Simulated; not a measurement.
# Interface layers in TaN/ZnO/TaN, part 2 of 3

What does a monolayer at the interface do to tunnelling in TaN/ZnO/TaN? Both electrodes are TaN rock salt(111); the barrier is ZnO wurtzite(0001) (whole bilayers). In the first transport cell, after relaxation, the nearest pair of electrode and barrier is Ta–O at 2.05 Å, along the normal, at the lower face and Ta–Zn at 2.91 Å, at a slant, at the upper one. Added layers are forced onto the same net, whatever their own spacing. All share a net of side 3.125 Å, which strains the lower electrode by +0.0 % and the barrier by -5.0 %, against typed lattice constants near PBE's. The first steps treat the bulk electrodes alone.

PBE DFT, plane waves, PAW files (the session's first sound run).

So far, transmission at the Fermi level (a spin, zone mean): step 4 (transmission over a wide range of energy, inserted clean, atomic planes in the …) 0.0320; step 5 (conductance, inserted clean, atomic planes in the barrier 8) 0.0211.

### Step 6. Relaxing the interfaces, 17 atoms, spin none, start network

This step: PBE DFT, plane waves, PAW files.

System of this step: TaN/1 monolayer of V/ZnO/TaN. The cell holds 17 atoms: 4 N, 4 Ta, 1 V, 4 O and 4 Zn. Its edges and angles: a = 3.125 Å, b = 3.125 Å, c = 39.882 Å, α = 90.0°, β = 90.0°, γ = 120.0°. Vacuum lies along c.

The new interface needs a relaxation of its own, since bond lengths at the faces set the dipole and the overlap. A short slab in vacuum serves: only the barrier and the layers next to it are taken over, and later cells can add or drop layers in the barrier's middle. The dipole correction removes the field that unlike faces would set up across the vacuum.

input.yaml

```yaml
crystal:
  lattice:
    - [3.125, 0.0, 0.0]
    - [-1.5625, 2.7063293868, 0.0]
    - [0.0, 0.0, 39.8821616194]
  atoms:
    - { symbol: "N", position: [0.0, 0.0, 0.2005909328] }
    - { symbol: Ta, position: [0.33333333, 0.66666667, 0.2325867368] }
    - { symbol: "N", position: [0.66666667, 0.33333333, 0.2645825408] }
    - { symbol: Ta, position: [0.0, 0.0, 0.2965783447] }
    - { symbol: V, position: [0.33333333, 0.66666667, 0.3652605658] }
    - { symbol: O, position: [0.33333333, 0.66666667, 0.421426027] }
    - { symbol: Zn, position: [0.66666667, 0.33333333, 0.4379328469] }
    - { symbol: O, position: [0.66666667, 0.33333333, 0.4902044433] }
    - { symbol: Zn, position: [0.33333333, 0.66666667, 0.5067112632] }
    - { symbol: O, position: [0.33333333, 0.66666667, 0.5589828596] }
    - { symbol: Zn, position: [0.66666667, 0.33333333, 0.5754896795] }
    - { symbol: O, position: [0.66666667, 0.33333333, 0.6277612759] }
    - { symbol: Zn, position: [0.33333333, 0.66666667, 0.6442680958] }
    - { symbol: Ta, position: [0.66666667, 0.33333333, 0.7034216553] }
    - { symbol: "N", position: [0.0, 0.0, 0.7354174592] }
    - { symbol: Ta, position: [0.33333333, 0.66666667, 0.7674132632] }
    - { symbol: "N", position: [0.66666667, 0.33333333, 0.7994090672] }
kpoints:
  mp_grid: { grid: [8, 8, 1] }
scf:
  occupations: { method: fermi_dirac, width: 0.1 }
  max_iter: 150
hamiltonian:
  xc: pbe
efield:
  axis: 3
  dipole_correction: true
relax:
  f_tol: 0.04
  max_steps: 60
output:
  forces: true
```

On the command line:

```bash
dft run input.yaml --threads 8 --pin off --max-ram 24576MiB --backend cpu --events-out ev --progress --plain --runs-dir out
```

Elapsed: 28 s, on 8 threads of Arm Neoverse V2, shared host; peak memory 1.6 GiB; 3.5 min of CPU time.

This run has no spin polarisation although its electron count is odd.

The steps of the relaxation:

| step | energy less that of the first step (eV) | largest force component (eV/Å) |
| --- | --- | --- |
| 1 | 0.0000 | 5.0729 |
| 2 | -2.1777 | 1.5410 |
| 3 | -2.7196 | 1.1610 |
| 4 | -3.1125 | 0.4898 |
| 5 | -3.2010 | 0.0949 |
| 6 | -3.1967 | 0.4414 |
| 7 | -3.2048 | 0.0377 |

Relaxation step 6 was tried and not accepted.

The run keeps the 6 symmetry operations that it works with, so distortions that break them were not tested.

The atoms that moved most (Å):

```
atom     dx     dy      dz  length
  N1  0.000  0.000   0.766   0.766
  N3  0.000  0.000   0.493   0.493
 Ta4  0.000  0.000   0.485   0.485
 Ta2  0.000  0.000   0.402   0.402
 N17  0.000  0.000  -0.376   0.376
  O6  0.000  0.000  -0.343   0.343
  O8  0.000  0.000  -0.318   0.318
 O10  0.000  0.000  -0.278   0.278
```

This step gave:

```
free energy               : -59729.3631 eV
Fermi energy              : 6.200 eV
work function, upper face : 5.625 eV
work function, lower face : 5.583 eV
dipole along the normal   : -0.001962 e·Å
dipole field              : -0.001053 V/Å
```

The largest force component on a free atom ends at 0.038 eV/Å. The work functions of the outer faces are 5.58 and 5.63 eV.

### Step 7. The open system: T(E), inserted 1 monolayer of V at the left face, gap between the electrodes 15.67 Å

This step: PBE DFT, plane waves, PAW files; ballistic transmission by layer matching between semi-infinite leads.

System of this step: TaN/1 monolayer of V/ZnO/TaN. The cell holds 39 atoms: 16 Ta, 14 N, 1 V, 4 O and 4 Zn. Cell: a = 3.125 Å, b = 3.125 Å, c = 65.308 Å, α = 90.0°, β = 90.0°, γ = 120.0°. Regions: left electrode, 15 atoms (8 Ta and 7 N); barrier, 9 atoms (1 V, 4 O and 4 Zn); right electrode, 15 atoms (8 Ta and 7 N). Vacuum lies along c.

A wide window again for the changed junction, to set beside the clean one.

input.yaml

```yaml
crystal:
  lattice:
    - [3.125, 0.0, 0.0]
    - [-1.5625, 2.7063293868, 0.0]
    - [0.0, 0.0, 65.3081905065]
  atoms:
    - { symbol: Ta, position: [0.33333333, 0.66666667, 0.1071841058] }
    - { symbol: "N", position: [0.66666667, 0.33333333, 0.1266771515] }
    - { symbol: Ta, position: [0.0, 0.0, 0.1461701971] }
    - { symbol: "N", position: [0.33333333, 0.66666667, 0.1656632428] }
    - { symbol: Ta, position: [0.66666667, 0.33333333, 0.1851562885] }
    - { symbol: "N", position: [0.0, 0.0, 0.2046493342] }
    - { symbol: Ta, position: [0.33333333, 0.66666667, 0.2241423799] }
    - { symbol: "N", position: [0.66666667, 0.33333333, 0.2436354256] }
    - { symbol: Ta, position: [0.0, 0.0, 0.2631284712] }
    - { symbol: "N", position: [0.33333333, 0.66666667, 0.2826215169] }
    - { symbol: Ta, position: [0.66666667, 0.33333333, 0.3021145626] }
    - { symbol: "N", position: [0.0, 0.0, 0.3216076083] }
    - { symbol: Ta, position: [0.33333333, 0.66666667, 0.341100654] }
    - { symbol: "N", position: [0.66666667, 0.33333333, 0.3605936996] }
    - { symbol: Ta, position: [0.0, 0.0, 0.3800017406] }
    - { symbol: V, position: [0.33333333, 0.66666667, 0.4140799975] }
    - { symbol: O, position: [0.33333333, 0.66666667, 0.4435647867] }
    - { symbol: Zn, position: [0.66666667, 0.33333333, 0.4563432075] }
    - { symbol: O, position: [0.66666667, 0.33333333, 0.4859468672] }
    - { symbol: Zn, position: [0.33333333, 0.66666667, 0.4988908284] }
    - { symbol: O, position: [0.33333333, 0.66666667, 0.5285689215] }
    - { symbol: Zn, position: [0.66666667, 0.33333333, 0.5413614306] }
    - { symbol: O, position: [0.66666667, 0.33333333, 0.5710932289] }
    - { symbol: Zn, position: [0.33333333, 0.66666667, 0.5849441087] }
    - { symbol: Ta, position: [0.66666667, 0.33333333, 0.6198843721] }
    - { symbol: "N", position: [0.0, 0.0, 0.6394063004] }
    - { symbol: Ta, position: [0.33333333, 0.66666667, 0.658899346] }
    - { symbol: "N", position: [0.66666667, 0.33333333, 0.6783923917] }
    - { symbol: Ta, position: [0.0, 0.0, 0.6978854374] }
    - { symbol: "N", position: [0.33333333, 0.66666667, 0.7173784831] }
    - { symbol: Ta, position: [0.66666667, 0.33333333, 0.7368715288] }
    - { symbol: "N", position: [0.0, 0.0, 0.7563645744] }
    - { symbol: Ta, position: [0.33333333, 0.66666667, 0.7758576201] }
    - { symbol: "N", position: [0.66666667, 0.33333333, 0.7953506658] }
    - { symbol: Ta, position: [0.0, 0.0, 0.8148437115] }
    - { symbol: "N", position: [0.33333333, 0.66666667, 0.8343367572] }
    - { symbol: Ta, position: [0.66666667, 0.33333333, 0.8538298029] }
    - { symbol: "N", position: [0.0, 0.0, 0.8733228485] }
    - { symbol: Ta, position: [0.33333333, 0.66666667, 0.8928158942] }
kpoints:
  mp_grid: { grid: [12, 12, 1] }
scf:
  occupations: { method: fermi_dirac, width: 0.1 }
  max_iter: 150
hamiltonian:
  xc: pbe
output:
  transmission:
    kmesh: [12, 12]
    e_range: [-2.5, 2.5]
    de: 0.1
    leads: [[6, 8], [31, 33]]
  dos: { projected: true, e_range: [-6, 5], de: 0.05 }
  write_potential: true
  write_density: true
  volumetric_format: npy
  elf: true
```

The job ended after 1.9 min (8 threads; peak memory 5.9 GiB).

This step gave:

- free energy: -182771.3869 eV
- Fermi energy: 14.01 eV
- transmission at the Fermi level (a spin, zone mean): 0.004107
- channels of the lower lead: 1.875
- channels of the upper lead: 1.875
- potential step in the lower lead: 18.8 meV

One spin. Table of transmission, zone mean by energy, zero at the Fermi level:

| energy (eV) | transmission, zone mean |
| --- | --- |
| -2.50 | 0.00375 |
| -2.40 | 0.0308 |
| -2.20 | 0.00777 |
| -2.10 | 0.0305 |
| -2.00 | 0.0129 |
| -1.80 | 0.00238 |
| -1.70 | 9.1e-4 |
| -1.60 | 1.0e-3 |
| -1.40 | 7.3e-4 |
| -1.30 | 5.5e-4 |
| -1.10 | 3.2e-4 |
| -1.00 | 3.5e-4 |
| -0.90 | 3.5e-4 |
| -0.70 | 4.8e-4 |
| -0.60 | 6.7e-4 |
| -0.50 | 0.00105 |
| -0.30 | 0.00395 |
| -0.20 | 0.00410 |
| -0.10 | 0.00222 |
| 0.00 | 0.00411 |
| 0.10 | 0.0163 |
| 0.20 | 0.00382 |
| 0.30 | 0.00271 |
| 0.50 | 0.00231 |
| 0.60 | 0.00660 |
| 0.70 | 0.00346 |
| 0.90 | 0.00206 |
| 1.00 | 0.00247 |
| 1.10 | 0.00325 |
| 1.30 | 0.0866 |
| 1.40 | 0.0106 |
| 1.60 | 0.0486 |
| 1.70 | 0.0151 |
| 1.80 | 0.00541 |
| 2.00 | 0.0246 |
| 2.10 | 0.0567 |
| 2.20 | 0.0180 |
| 2.40 | 0.0150 |
| 2.50 | 0.0592 |

One spin. The open channels, zone mean by energy, zero at the Fermi level:

```
energy (eV)  lower lead  upper lead
      -2.50       0.812       0.812
      -2.40       0.854       0.854
      -2.20       0.938       0.938
      -2.10        1.02        1.02
      -2.00        1.12        1.12
      -1.80        1.25        1.25
      -1.70        1.25        1.25
      -1.60        1.33        1.33
      -1.40        1.38        1.38
      -1.30        1.38        1.38
      -1.10        1.46        1.46
      -1.00        1.54        1.54
      -0.90        1.58        1.58
      -0.70        1.67        1.67
      -0.60        1.58        1.58
      -0.50        1.67        1.67
      -0.30        1.88        1.88
      -0.20        1.96        1.96
      -0.10        1.88        1.88
       0.00        1.88        1.88
       0.10        1.89        1.92
       0.20        1.97        1.97
       0.30        1.93        1.93
       0.50        1.72        1.72
       0.60        2.01        2.01
       0.70        2.14        2.14
       0.90        2.39        2.39
       1.00        2.35        2.43
       1.10        2.39        2.39
       1.30        2.60        2.60
       1.40        2.60        2.60
       1.60        2.94        2.94
       1.70        2.94        2.85
       1.80        3.15        3.10
       2.00        3.31        3.27
       2.10        2.98        3.06
       2.20        2.83        2.83
       2.40        2.71        2.71
       2.50         2.5         2.5
```

Transmission over k1 and k2. At 0.0000 eV from the Fermi level; zeros and values more than six decades under the largest are shown at that floor.

log10 of the mean of each cell; the least values stand at a floor. Values, 12 rows by 12 columns:
```
-5.6 -5.5 -4.4 -4.5 -4.5 -4.4 -5.5 -5.6 -6.3 -4.2 -4.2 -6.3
-4.1 -4.4 -3.7 -2.8 -3.9 -2.8 -3.7 -4.4 -4.1 -4.2 -7.2 -4.2
-3.9 -4.5 -2.8 -2.1 -2.8 -2.8 -2.1 -2.8 -4.5 -3.9 -4.2 -4.2
-4.1 -4.5 -3.9 -2.8 -2.5 -2.9 -2.5 -2.8 -3.9 -4.5 -4.1 -6.3
-5.6 -4.4 -2.8 -2.8 -2.9 -1.2 -1.2 -2.9 -2.8 -2.8 -4.4 -5.6
-5.8 -5.5 -3.7 -2.1 -2.5 -1.2 -1.2 -1.2 -2.5 -2.1 -3.7 -5.5
-5.6 -5.6 -4.4 -2.8 -2.8 -2.9 -1.2 -1.2 -2.9 -2.8 -2.8 -4.4
-4.1 -6.3 -4.1 -4.5 -3.9 -2.8 -2.5 -2.9 -2.5 -2.8 -3.9 -4.5
-3.9 -4.2 -4.2 -3.9 -4.5 -2.8 -2.1 -2.8 -2.8 -2.1 -2.8 -4.5
-4.1 -4.2 -7.2 -4.2 -4.1 -4.4 -3.7 -2.8 -3.9 -2.8 -3.7 -4.4
-5.6 -6.3 -4.2 -4.2 -6.3 -5.6 -5.5 -4.4 -4.5 -4.5 -4.4 -5.5
-5.8 -5.6 -4.1 -3.9 -4.1 -5.6 -5.8 -5.6 -4.1 -3.9 -4.1 -5.6
```
Columns: k1 (b1) from -0.5 to 0.417; rows upwards: k2 (b2) from -0.5 to 0.417.

Open channels of the lower lead over k1 and k2. At 0.0000 eV from the Fermi level.

Ten even steps from '_' (0.00) to '@' (3.00):
```
----********------****--
--**--**--**--**--**__**
******@@@@@@@@**********
--**--@@@@@@@@@@--**----
--****@@@@@@@@@@@@****--
------@@@@@@@@@@@@@@----
----****@@@@@@@@@@@@****
------**--@@@@@@@@@@--**
************@@@@@@@@****
--**__**--**--**--**--**
----****------********--
------**----------**----
```
Columns: k1 (b1) from -0.5 to 0.417; rows upwards: k2 (b2) from -0.5 to 0.417.

Projected DOS an atom over height of the atomic layer and energy from the Fermi level. Layers: Ta N Ta N Ta N Ta N Ta N Ta N Ta N Ta V O Zn O Zn O Zn O Zn Ta N Ta N Ta N Ta N Ta N Ta N Ta N Ta; projections on atoms miss part of the total, and the computed bands can run out at the top of the range; a column is the mean of 3 neighbouring layers, the last of those left over.

Ten even steps from '_' (0.01 states/eV) to '@' (3.30 states/eV), each cell a mean:
```
::..::..::..____::..::..::
--::--::--..____--::--::--
--..--..::..____--::--..--
::..::..::::____::..::..::
::..::......____::..::..::
::__......--____::__..__..
..__..__..==____..__..__..
::__..__..::____..__..__::
::__..__....____..__..__::
..__..__..______..__..__..
..______....____..______..
..______..____..::__..__..
________..__::::..________
________..__::....________
________..__--::__________
__________..--..__________
__________..::..__________
__________::....__________
__________::....__________
__________::..::__________
__..__......::............
..........__::@@..........
```
Columns: height of the atomic layer (Å) from 8.27 to 57.0 (not evenly spaced); rows upwards: energy from the Fermi level (eV) from -6 to 2.65.

ELF in the ca plane at fractional y = 0.667, with atoms of Ta and N and V and O and Zn within 0.2 Å of it. It is the smooth field of the valence electrons, not physical close to the nuclei.

Ten even steps from '0' (0.00) to '9' (0.79), each cell a mean:
```
22223422675322476324323543321111122125763100
22223422676322576324323554321011122136764100
35632222453232245312234322111354211123432111
89985222322787423223564247622899841001111112
96598322226836832246884389963987972001100002
95498422227726832247994389963976972001100002
89995222323788522224564258732899941001110012
36742222442243245212234322211465311113321111
```
Columns run along c (16.0 Å, from fractional 0.27 to 0.52 of the cell), rows up along a (3.1 Å). Atoms in or near the plane, at fractional coordinates: N at (0.28, 0.33), Ta at (0.34, 0.33), V at (0.41, 0.33), O at (0.44, 0.33), Zn at (0.50, 0.33).

Valence density in the ca plane at fractional y = 0.667, with atoms of Ta and N and V and O and Zn within 0.2 Å of it. It is the smooth field of the valence electrons, not physical close to the nuclei.

Ten steps, logarithmic in the rise over the least value, from '0' (0 e/Å³) to '9' (27 e/Å³), each cell a mean:
```
11110000001110011110000123222211111222232111
11110000001110011110000123222211111222232111
01111000111110001111100112211112221111121122
01244212343100000134311111111124543111111233
01489523565200001379731111100146664210012455
01499623665300001379731111100146564210012455
01245312443200000245421111111135553111111344
01111100121100001111110111111112321111121122
```
Columns run along c (16.0 Å, from fractional 0.48 to 0.72 of the cell), rows up along a (3.1 Å). Atoms in or near the plane, at fractional coordinates: Zn at (0.50, 0.33), O at (0.53, 0.33), Zn at (0.58, 0.33), Ta at (0.66, 0.33), N at (0.72, 0.33).

Electrostatic potential energy in the ca plane at fractional y = 0.667, with atoms of Ta and N and V and O and Zn within 0.2 Å of it. With pseudopotentials it is smooth inside the atoms' cores, unlike the true potential.

Ten even steps from '0' (-50 eV) to '9' (19 eV), each cell a mean:
```
99999999999999999998888876667888666788888888
99999999999999999998898876667888666788888888
99999999999999999877788887778888777888876788
99999999999999998642368888888667888888642368
99999999999999997400047899985104899987400037
99999999999999997400037899985004899987400037
99999999999999998631358888887557888888631258
99999999999999999876688887778888777888866678
```
Columns run along c (16.0 Å, from fractional 0.00 to 0.24 of the cell; values clipped at the 3rd and 97th percentile), rows up along a (3.1 Å). Atoms in or near the plane, at fractional coordinates: Ta at (0.11, 0.33), N at (0.17, 0.33), Ta at (0.22, 0.33).

At the Fermi level the transmission is 0.0041, as a zone mean for one spin on this coarse mesh. In the worse lead the potential repeats within 19 meV, which the program lets pass.

### Step 8. Conductance, inserted 1 monolayer of V at the left face, gap between the electrodes 15.67 Å

The conductance of the changed junction, on the mesh and energies of the first conductance run.

Changes to input.yaml since step 7:

```diff
@@ -54,10 +54,5 @@
   transmission:
-    kmesh: [12, 12]
-    e_range: [-2.5, 2.5]
-    de: 0.1
+    kmesh: [30, 30]
+    e_range: [-0.26, 0.27]
+    de: 0.0375
     leads: [[6, 8], [31, 33]]
-  dos: { projected: true, e_range: [-6, 5], de: 0.05 }
-  write_potential: true
-  write_density: true
-  volumetric_format: npy
-  elf: true
```

The job ended after 2.4 min (8 threads; peak memory 5.3 GiB; 17 min of CPU time).

This step gave:

| Item | Value |
| --- | --- |
| transmission at the Fermi level (a spin, zone mean) | 0.005954 |
| channels of the lower lead | 1.847 |
| channels of the upper lead | 1.847 |
| junction conductance | 5.71e12 S/m² |
| error estimates by source, in the log's order | 1.8, 0.2, 72.7, 42.7, 8.3 % |
| resistance-area product beyond the leads | 0.1744 Ω um² |

One spin. Transmission, zone mean against energy, zero at the Fermi level:

```csv
energy (eV),"transmission, zone mean"
-0.260,0.00376
-0.223,0.00592
-0.185,0.00736
-0.147,0.00621
-0.110,0.00659
-0.072,0.00810
-0.035,0.00797
0.003,0.00595
0.040,0.00441
0.077,0.00492
0.115,0.00695
0.152,0.00540
0.190,0.00468
0.228,0.00359
0.265,0.00277
```

One spin. The open channels, zone mean by energy, zero at the Fermi level:

```csv
energy (eV),lower lead,upper lead
-0.260,1.83,1.81
-0.223,1.84,1.84
-0.185,1.87,1.87
-0.147,1.83,1.85
-0.110,1.88,1.88
-0.072,1.81,1.81
-0.035,1.83,1.81
0.003,1.85,1.85
0.040,1.85,1.83
0.077,1.81,1.82
0.115,1.82,1.80
0.152,1.88,1.84
0.190,1.86,1.87
0.228,1.86,1.84
0.265,1.87,1.86
```

Transmission over k1 and k2. At 0.0025 eV from the Fermi level; zeros and values more than six decades under the largest are shown at that floor.

log10 of the mean of each cell. Values, 12 rows by 16 columns:
```
-5.6 -5.5 -4.5 -4.0 -4.3 -4.1 -4.1 -5.2 -5.6 -5.7 -4.9 -4.1 -4.0 -4.0 -4.5 -5.8
-4.3 -4.6 -4.3 -3.1 -3.1 -4.0 -3.2 -3.0 -4.2 -4.7 -4.2 -4.1 -4.5 -5.0 -4.6 -4.1
-3.9 -4.1 -3.0 -2.3 -2.3 -2.9 -3.0 -2.3 -2.3 -2.8 -3.8 -4.0 -4.0 -4.3 -4.5 -3.9
-3.9 -4.6 -3.9 -2.9 -2.4 -2.5 -2.7 -2.6 -2.3 -2.7 -3.7 -4.4 -4.1 -3.9 -4.4 -4.0
-4.4 -4.1 -3.2 -3.0 -2.7 -2.7 -2.0 -1.2 -1.3 -2.7 -2.9 -3.1 -3.0 -3.9 -5.2 -5.8
-5.7 -5.2 -3.3 -2.4 -2.3 -2.5 -1.5 -0.7 -0.9 -1.0 -2.6 -2.3 -2.2 -3.3 -5.4 -5.6
-5.7 -5.6 -4.7 -2.8 -2.4 -2.6 -2.6 -1.3 -0.8 -0.8 -2.4 -2.6 -2.4 -2.6 -3.7 -5.1
-4.4 -5.4 -4.2 -3.8 -3.6 -3.5 -2.9 -2.6 -2.3 -2.4 -2.7 -2.6 -3.0 -3.5 -3.7 -4.0
-3.8 -4.2 -4.2 -3.9 -4.2 -4.3 -3.2 -2.3 -2.2 -2.6 -2.7 -2.4 -2.3 -2.8 -3.8 -4.4
-3.8 -4.1 -5.0 -4.4 -3.9 -3.9 -3.6 -2.8 -2.4 -2.7 -3.5 -2.9 -2.3 -2.8 -3.6 -4.0
-4.7 -4.6 -4.5 -4.5 -4.3 -4.5 -5.2 -5.5 -4.9 -3.5 -3.8 -4.3 -3.5 -3.9 -5.4 -5.4
-5.7 -5.7 -4.2 -3.9 -3.9 -4.1 -5.3 -5.7 -5.6 -5.1 -4.1 -4.0 -4.0 -4.0 -5.2 -5.6
```
Columns: k1 (b1) from -0.5 to 0.467; rows upwards: k2 (b2) from -0.5 to 0.467.

G = 5.7e12 S/m² (1/G = 0.175 Ω µm²), 0.30 times the clean junction. The largest error estimate is 73 %, from the mesh across the current. In the worse lead the potential repeats within 19 meV, which the program lets pass, though it still puts 43 % of error on the junction's conductance through them.

(Part 2 of 3 ends here.)

[Logs are printed without paths, hosts, clocks, repeated set-up lines and the standing remarks that a program may print on its own settings, such as how far it seeks lower states.]

[Hosts, paths, dates, database ids (printed as entryN), source tags and the programs' standing remarks are cut or masked in the printed files.]
